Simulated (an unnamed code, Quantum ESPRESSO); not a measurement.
# 1T-SiSTe, 1 layer in a field-effect set-up, part 2 of 7

How rigid are the bands of 1T-SiSTe, 1 layer under field-effect doping?

Quantum ESPRESSO 7.5; plane-wave DFT, PBE, GBRV ultrasoft pseudopotentials; geometry by the unnamed code with PAW datasets.

So far: The starting structure; Relaxation with the unnamed code.

**3. SCF with pw.x: neutral sheet, no gate**

The neutral sheet is the reference for densities and bands.

Level of this step: plane-wave DFT, PBE, GBRV ultrasoft pseudopotentials (Quantum ESPRESSO 7.5).

Input file g0.in:

```
&control
  prefix = 'g0'
  outdir = './out'
  pseudo_dir = './pseudo'
  calculation = 'scf'
  tprnfor = .true.
  tefield = .true.
  dipfield = .true.
/
&system
  ibrav = 0
  nat = 3
  ntyp = 3
  ecutwfc = 40
  ecutrho = 200
  occupations = 'smearing'
  smearing = 'fd'
  degauss = 0.004
  edir = 3
  emaxpos = 0.226636
  eopreg = 0.01
  eamp = 0.0
  nbnd = 14
/
&electrons
  conv_thr = 1e-07
  mixing_beta = 0.4
  electron_maxstep = 120
  mixing_mode = 'local-TF'
/
ATOMIC_SPECIES
  Te  127.6000  te_pbe_v1.uspp.F.UPF
  Si  28.0850  si_pbe_v1.uspp.F.UPF
  S   32.0600  s_pbe_v1.4.uspp.F.UPF
CELL_PARAMETERS angstrom
  3.52576029905398 0.00000000000000 -0.00000000000000
  -1.76288014952699 3.05339798663537 -0.00000000000000
  -0.00000000000000 -0.00000000000000 24.30477884860000
ATOMIC_POSITIONS crystal
  Te  0.666666666667 0.333333333333 0.437866142555
  Si  -0.000000000000 0.000000000000 0.510736293394
  S   0.333333333333 0.666666666667 0.562011206552
K_POINTS automatic
  12 12 1 0 0 0
```

On the command line:

```sh
OMP_NUM_THREADS=1 mpirun -n 4 pw.x -nk 4 -in g0.in > g0.out
```

Output:

```text
Program PWSCF v.7.5 starts
[citation notice left out]

     Parallel version (MPI & OpenMP), running on       4 processor cores
     Number of MPI processes:                 4
     Threads/MPI process:                     1

     MPI processes distributed on     1 nodes
[...]
Current dimensions of program PWSCF are:
     Max number of different atomic species (ntypx) = 10
     Max number of k-points (npk) =  40000
     Max angular momentum in pseudopotentials (lmaxx) =  4
     Presently no symmetry can be used with electric field

     K-points division:     npool     =       4
     Subspace diagonalization in iterative solution of the eigenvalue problem:
     a serial algorithm will be used

     G-vector sticks info
     --------------------
     sticks:   dense  smooth     PW     G-vecs:    dense   smooth      PW
     Sum         595     499    163                84081    60551   11501

     Using Slab Decomposition

     bravais-lattice index     =            0
     lattice parameter (alat)  =       6.6627  a.u.
     unit-cell volume          =    1765.7307 (a.u.)^3
     number of atoms/cell      =            3
     number of atomic types    =            3
     number of electrons       =        16.00
     number of Kohn-Sham states=           14
     kinetic-energy cutoff     =      40.0000  Ry
     charge density cutoff     =     200.0000  Ry
     scf convergence threshold =      1.0E-07
     mixing beta               =       0.4000
     number of iterations used =            8  local-TF  mixing
     Exchange-correlation=  SLA  PW   PBX  PBC
                           (   1   4   3   4   0   0   0)

     celldm(1)=   6.662721  celldm(2)=   0.000000  celldm(3)=   0.000000
     celldm(4)=   0.000000  celldm(5)=   0.000000  celldm(6)=   0.000000

     crystal axes: (cart. coord. in units of alat)
               a(1) = (   1.000000   0.000000  -0.000000 )
               a(2) = (  -0.500000   0.866025  -0.000000 )
               a(3) = (  -0.000000  -0.000000   6.893486 )

     reciprocal axes: (cart. coord. in units 2 pi/alat)
               b(1) = (  1.000000  0.577350  0.000000 )
               b(2) = (  0.000000  1.154701  0.000000 )
               b(3) = (  0.000000  0.000000  0.145064 )

     PseudoPot. # 1 for Te read from file:
     ./pseudo/te_pbe_v1.uspp.F.UPF
     Pseudo is Ultrasoft + core correction, Zval =  6.0
     Generated by new atomic code, or converted to UPF format
     Using radial grid of  891 points,  5 beta functions with:
                l(1) =   0
                l(2) =   0
                l(3) =   1
                l(4) =   1
                l(5) =   2
     Q(r) pseudized with  6 coefficients,  rinner =    1.800   1.800   1.800
                                                       1.800   1.800

     PseudoPot. # 2 for Si read from file:
     ./pseudo/si_pbe_v1.uspp.F.UPF
     Pseudo is Ultrasoft + core correction, Zval =  4.0
     Generated by new atomic code, or converted to UPF format
     Using radial grid of  899 points,  6 beta functions with:
                l(1) =   0
                l(2) =   0
                l(3) =   1
                l(4) =   1
                l(5) =   2
                l(6) =   2
     Q(r) pseudized with  8 coefficients,  rinner =    0.900   0.900   0.900
                                                       0.900   0.900

     PseudoPot. # 3 for S  read from file:
     ./pseudo/s_pbe_v1.4.uspp.F.UPF
     Pseudo is Ultrasoft + core correction, Zval =  6.0
     Generated by new atomic code, or converted to UPF format
     Using radial grid of  907 points,  6 beta functions with:
                l(1) =   0
                l(2) =   0
                l(3) =   1
                l(4) =   1
                l(5) =   2
                l(6) =   2
     Q(r) pseudized with  8 coefficients,  rinner =    1.300   1.300   1.300
                                                       1.300   1.300

     atomic species   valence    mass     pseudopotential
     Te                6.00   127.60000     Te( 1.00)
     Si                4.00    28.08500     Si( 1.00)
     S                 6.00    32.06000     S ( 1.00)

     No symmetry found

   Cartesian axes

     site n.     atom                  positions (alat units)
         1        Te     tau(   1) = (   0.5000000   0.2886751   3.0184241  )
         2        Si     tau(   2) = (  -0.0000000   0.0000000   3.5207534  )
         3        S      tau(   3) = (  -0.0000000   0.5773503   3.8742163  )

     number of k points=    74  Fermi-Dirac smearing, width (Ry)=  0.0040
                       cart. coord. in units 2pi/alat
        k(    1) = (   0.0000000   0.0000000   0.0000000), wk =   0.0138889
        k(    2) = (   0.0000000   0.0962250   0.0000000), wk =   0.0277778
        k(    3) = (   0.0000000   0.1924501   0.0000000), wk =   0.0277778
        k(    4) = (   0.0000000   0.2886751   0.0000000), wk =   0.0277778
        k(    5) = (   0.0000000   0.3849002   0.0000000), wk =   0.0277778
        k(    6) = (   0.0000000   0.4811252   0.0000000), wk =   0.0277778
        k(    7) = (   0.0000000  -0.5773503   0.0000000), wk =   0.0138889
        k(    8) = (   0.0833333   0.0481125   0.0000000), wk =   0.0277778
        k(    9) = (   0.0833333   0.1443376   0.0000000), wk =   0.0277778
        k(   10) = (   0.0833333   0.2405626   0.0000000), wk =   0.0277778
[...]
k(   74) = (  -0.5000000  -0.8660254   0.0000000), wk =   0.0138889

     Dense  grid:    84081 G-vectors     FFT dimensions: (  30,  30, 216)

     Smooth grid:    60551 G-vectors     FFT dimensions: (  27,  27, 192)

     Initial potential from superposition of free atoms

     starting charge      15.9991, renormalised to      16.0000

     negative rho (up, down):  4.947E-04 0.000E+00

     Adding external electric field

     Computed dipole along edir(3) :
        Dipole               -0.0004 Ry au,         -0.0010 Debye
        Dipole field         -0.0000 Ry au,

        Potential amp.        0.0003 Ry
        Total length         45.4701 bohr

     Starting wfcs are   12 randomized atomic wfcs +    2 random wfcs

     Self-consistent Calculation

     iteration #  1     ecut=    40.00 Ry     beta= 0.40
     Davidson diagonalization with overlap
     ethr =  1.00E-02,  avg # of iterations =  6.6

[...]
iteration #  4     ecut=    40.00 Ry     beta= 0.40
[...]
negative rho (up, down):  1.728E-06 0.000E+00

[...]
Dipole               -0.2003 Ry au,         -0.5091 Debye
[...]
total energy              =     -60.21878755 Ry
     estimated scf accuracy    <       0.00109602 Ry

     iteration #  5     ecut=    40.00 Ry     beta= 0.40
[...]
negative rho (up, down):  4.714E-07 0.000E+00

[...]
Dipole               -0.2092 Ry au,         -0.5318 Debye
[...]
total energy              =     -60.21880218 Ry
     estimated scf accuracy    <       0.00069465 Ry

     iteration #  6     ecut=    40.00 Ry     beta= 0.40
[...]
negative rho (up, down):  3.404E-07 0.000E+00

[...]
Dipole               -0.1952 Ry au,         -0.4961 Debye
[...]
total energy              =     -60.21879746 Ry
     estimated scf accuracy    <       0.00048012 Ry

     iteration #  7     ecut=    40.00 Ry     beta= 0.40
[...]
negative rho (up, down):  1.648E-06 0.000E+00

[...]
Dipole               -0.1633 Ry au,         -0.4151 Debye
[...]
total energy              =     -60.21870897 Ry
     estimated scf accuracy    <       0.00048968 Ry

     iteration #  8     ecut=    40.00 Ry     beta= 0.40
[...]
negative rho (up, down):  1.121E-04 0.000E+00

[...]
Dipole               -0.1203 Ry au,         -0.3058 Debye
[...]
total energy              =     -60.21868440 Ry
     estimated scf accuracy    <       0.00019625 Ry

     iteration #  9     ecut=    40.00 Ry     beta= 0.40
[...]
negative rho (up, down):  7.847E-04 0.000E+00

[...]
Dipole               -0.0882 Ry au,         -0.2241 Debye
[...]
total energy              =     -60.21866073 Ry
     estimated scf accuracy    <       0.00010627 Ry

     iteration # 10     ecut=    40.00 Ry     beta= 0.40
[...]
negative rho (up, down):  7.035E-04 0.000E+00

[...]
Dipole               -0.0810 Ry au,         -0.2059 Debye
[...]
total energy              =     -60.21867610 Ry
     estimated scf accuracy    <       0.00003721 Ry

     iteration # 11     ecut=    40.00 Ry     beta= 0.40
[...]
negative rho (up, down):  6.448E-04 0.000E+00

[...]
Dipole               -0.0808 Ry au,         -0.2053 Debye
[...]
total energy              =     -60.21867795 Ry
     estimated scf accuracy    <       0.00000480 Ry

     iteration # 12     ecut=    40.00 Ry     beta= 0.40
[...]
negative rho (up, down):  5.882E-04 0.000E+00

[...]
Dipole               -0.0778 Ry au,         -0.1977 Debye
[...]
total energy              =     -60.21867710 Ry
     estimated scf accuracy    <       0.00000249 Ry

     iteration # 13     ecut=    40.00 Ry     beta= 0.40
[...]
negative rho (up, down):  5.639E-04 0.000E+00

[...]
Dipole               -0.0776 Ry au,         -0.1971 Debye
[...]
total energy              =     -60.21867759 Ry
     estimated scf accuracy    <       0.00000041 Ry

     iteration # 14     ecut=    40.00 Ry     beta= 0.40
[...]
negative rho (up, down):  5.276E-04 0.000E+00

[...]
Dipole               -0.0775 Ry au,         -0.1969 Debye
[...]
total energy              =     -60.21867774 Ry
     estimated scf accuracy    <       0.00000031 Ry

     iteration # 15     ecut=    40.00 Ry     beta= 0.40
[...]
negative rho (up, down):  5.087E-04 0.000E+00

[...]
Dipole               -0.0782 Ry au,         -0.1989 Debye
[...]
End of self-consistent calculation

          k = 0.0000 0.0000 0.0000 (  7629 PWs)   bands (ev):

   -17.0705 -14.6358  -8.5718  -4.3481  -4.2765  -4.2765  -1.2965  -1.2965
    -0.9255   1.4778   1.6548   1.6548   2.5138   2.7442

          k = 0.0000 0.0962 0.0000 (  7577 PWs)   bands (ev):

   -16.9870 -14.5558  -8.5356  -4.8616  -4.4257  -4.2996  -2.0897  -1.3746
    -0.4413   1.3522   1.7696   1.7865   2.8226   2.9096

          k = 0.0000 0.1925 0.0000 (  7559 PWs)   bands (ev):

   -16.7426 -14.3232  -8.4913  -5.9520  -4.7775  -4.1981  -3.4435  -1.6289
    -0.2776   1.2552   2.1741   2.2293   3.0173   3.3028

          k = 0.0000 0.2887 0.0000 (  7534 PWs)   bands (ev):

   -16.3594 -13.9642  -8.7195  -6.7993  -5.1717  -4.8643  -3.9238  -1.9866
    -0.9646   1.4566   2.6048   2.6137   2.8609   3.6612

          k = 0.0000 0.3849 0.0000 (  7524 PWs)   bands (ev):

   -15.8899 -13.5413  -9.4222  -7.2622  -5.6470  -5.5027  -3.8059  -2.3191
    -1.7245   1.2769   2.2453   2.8553   3.0189   4.0523

          k = 0.0000 0.4811 0.0000 (  7530 PWs)   bands (ev):

   -15.4508 -13.1823 -10.1096  -7.8441  -5.7172  -5.6455  -3.8159  -2.5438
    -2.2814   1.0193   2.0622   2.7750   2.9156   4.7023

[...]
the Fermi energy is    -1.8123 ev

!    total energy              =     -60.21867774 Ry
     estimated scf accuracy    <       0.00000007 Ry
     smearing contrib. (-TS)   =      -0.00084653 Ry
     internal energy E=F+TS    =     -60.21783122 Ry

     The total energy is F=E-TS. E is the sum of the following terms:
     one-electron contribution =    -395.61077195 Ry
     hartree contribution      =     200.64335277 Ry
     xc contribution           =     -27.20279544 Ry
     ewald contribution        =     161.95233983 Ry
     electric field correction =       0.00004357 Ry

     convergence has been achieved in  15 iterations

     negative rho (up, down):  5.087E-04 0.000E+00

     Forces acting on atoms (cartesian axes, Ry/au):

     atom    1 type  1   force =     0.00000009   -0.00000004   -0.00081645
     atom    2 type  2   force =     0.00000002   -0.00000009    0.00065008
     atom    3 type  3   force =    -0.00000011    0.00000012    0.00016637

     Total force =     0.001057     Total SCF correction =     0.000611
     SCF correction compared to forces is large: reduce conv_thr to get better values

[...]
=------------------------------------------------------------------------------=
   JOB DONE.
=------------------------------------------------------------------------------=
[key lines of the parts left out:]
Dipole field         -0.0006 Ry au,
```

Hardware: 4 MPI ranks of Arm Neoverse V2, shared host.

This step gave:

* free energy: -819.3168 eV
* energy at zero smearing: -819.3111 eV
* Fermi energy: -1.812 eV
* dipole along the normal: -0.04141 e·Å
* valence top, on the run's zero: -1.296 eV
* conduction bottom, on the run's zero: -2.473 eV

By band count these two levels touch or overlap: there is no gap, and they are no band edges.

The run needed 15 iterations to bring the estimated error under 1e-07 Ry.

**4. Valence density**

The density shows how far the electrons spill into the vacuum.

Input file g0.rho.in:

```
&inputpp
  prefix = 'g0'
  outdir = './out'
  filplot = 'g0.rho.dat'
  plot_num = 0
/
```

On the command line:

```sh
OMP_NUM_THREADS=1 mpirun -n 4 pp.x -in g0.rho.in > g0.rho.out
```

Output:

```text
[banner, memory and clock lines left out]
Program POST-PROC v.7.5 starts

          URL

     ./out/g0.save/

     IMPORTANT: XC functional enforced from input :
     Exchange-correlation= PBE
                           (   1   4   3   4   0   0   0)
     Any further DFT definition will be discarded
     Please, verify this is what you really want

     negative rho (up, down):  5.087E-04 0.000E+00

     Adding external electric field

     Computed dipole along edir(3) :
        Dipole               -0.0782 Ry au,         -0.1989 Debye
        Dipole field         -0.0006 Ry au,

        Potential amp.        0.0506 Ry
        Total length         45.4701 bohr

     Calling punch_plot, plot_num =   0
     Writing data to file  g0.rho.dat
     Message from routine chdens:
     namelist plot not found or invalid, exiting
```

Hardware: 4 MPI ranks.

Read from the output:

```
electrons by integration : 16.00 e
```

Mean over planes. The valence density, planar mean by z:

z (Å), valence density, planar mean (e/Å³) and a bar:
```
        6      0.000 
        7      0.000 
        8      0.002 
        9      0.029 ##
       10      0.223 ##################
       11      0.279 ######################
       12      0.231 ##################
       13      0.379 ##############################
       14      0.324 ##########################
       15      0.036 ###
       16      0.002 
       17      0.000 
       18      0.000
```

Valence density in the ca plane at fractional y = 0.000, with atoms of Si within 0.2 Å of it. It is the smooth field of the valence electrons, not physical close to the nuclei.

Values in units of 1e-1 e/Å³, 5 rows by 16 columns, each cell a mean:
```
0.0 0.0 0.0 0.0 0.0 0.1 0.7 1.9 3.2 3.0 1.3 0.2 0.0 0.0 0.0 0.0
0.0 0.0 0.0 0.0 0.0 0.2 1.8 3.1 2.6 3.0 2.5 0.5 0.0 0.0 0.0 0.0
0.0 0.0 0.0 0.0 0.0 0.3 2.4 3.8 2.0 2.6 3.3 0.7 0.0 0.0 0.0 0.0
0.0 0.0 0.0 0.0 0.0 0.2 1.4 2.7 3.0 3.2 2.0 0.4 0.0 0.0 0.0 0.0
0.0 0.0 0.0 0.0 0.0 0.1 0.5 1.7 3.8 3.9 1.1 0.1 0.0 0.0 0.0 0.0
```
Columns run along c (16.0 Å, from fractional 0.15 to 0.80 of the cell), rows up along a (3.5 Å). Atoms in or near the plane, at fractional coordinates: Si at (0.51, 0.00).

**5. Potential by pp.x**

The neutral sheet's potential is written as the reference.

Input file g0.pot.in:

```
&inputpp
  prefix = 'g0'
  outdir = './out'
  filplot = 'g0.pot.dat'
  plot_num = 11
/
```

On the command line:

```sh
OMP_NUM_THREADS=1 mpirun -n 4 pp.x -in g0.pot.in > g0.pot.out
```

[end of part 2 of 7]

[Logs are printed without paths, hosts, clocks, repeated set-up lines and the standing remarks that a program may print on its own settings, such as how far it seeks lower states.]

[Hosts, paths, dates, database ids (printed as entryN), source tags and the programs' standing remarks are cut or masked in the printed files.]

[Maps of the electrostatic potential energy from the unnamed code leave out the sawtooth potential of an applied field or a dipole correction, so their vacuum need not be flat; planar profiles and work functions include it.]
